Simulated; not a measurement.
Entries from a set of simulations; values are calculated unless marked as measured.

The stack of 2H-CrTe2 under 1T-HfS2, shifted by two thirds of the diagonal between two gates. The cell holds 6 atoms: 2 Te, 1 Cr, 2 S and 1 Hf. Its edges and angles: a = 3.520 Å, b = 3.520 Å, c = 49.478 Å, α = 90.0°, β = 90.0°, γ = 120.0°. Regions: layer 1: 2H-CrTe2, 3 atoms (2 Te and 1 Cr); layer 2: 1T-HfS2, 3 atoms (2 S and 1 Hf). Vacuum lies along c. The calculation used plane-wave DFT, PBE-D3(BJ), built-in PAW (and 1 further level or step), with cutoff 420 eV, 36×36×1 k-mesh, Fermi-Dirac occupations, smearing width 0.05 eV, 2 layers, stack of 2H-CrTe2 under 1T-HfS2, shifted by two thirds of the diagonal, gates two, alike, added electrons 0, PAW set soft 2, distance from the layer to a gate 5 Å in one of its runs. The gap with uncharged gates is 0.152 eV. The gate voltage at 15×10¹³ holes per cm² is -5.82 V, the gate voltage at 15×10¹³ electrons per cm² is +5.44 V and the total capacitance near 11.5×10¹³ holes per cm² are 4.23 µF/cm². It took 11 runs, 31 min in all on 4 threads of Arm Neoverse V2, shared host (the runs of this entry). Putting 15×10¹³ holes per cm² on the layer takes -5.82 V on the gates; how far the Fermi level moves against the bands is taken for single layers without spin and with an even electron count alone. Plates 5 Å apart on both sides would give 3.54 µF/cm² in vacuum; the computed total runs from 4.0 to 4.60 µF/cm². A value over that of the plates means that the screening charge has its centre outside the outer atoms; a low density of states works the other way. This run has no spin polarisation, although Cr can carry a moment. The program's warnings: dispersion switch in reach and xc potential rough in thin density. The main runs have no spin polarisation; a magnetic state could lie lower and would change these results. Spin-orbit coupling is left out, which matters for the bands of elements this heavy.

```xyz
6
Lattice="3.5203 0.0000 0.0000 -1.7601 3.0487 0.0000 0.0000 0.0000 49.4779" Properties=species:S:1:pos:R:3
Te    0.0000    2.0324   19.7500
Cr    0.0000    0.0000   21.4348
Te    0.0000    2.0324   23.1191
S     0.0000    2.0324   26.7314
Hf    1.7601    1.0162   28.2308
S     0.0000    0.0000   29.7279
```

[Logs are printed without paths, hosts, clocks, repeated set-up lines and the standing remarks that a program may print on its own settings, such as how far it seeks lower states.]

[Hosts, paths, dates, database ids (printed as entryN), source tags and the programs' standing remarks are cut or masked in the printed files.]

[Maps of the electrostatic potential energy from the program leave out the sawtooth potential of an applied field or a dipole correction, so their vacuum need not be flat; planar profiles and work functions include it.]
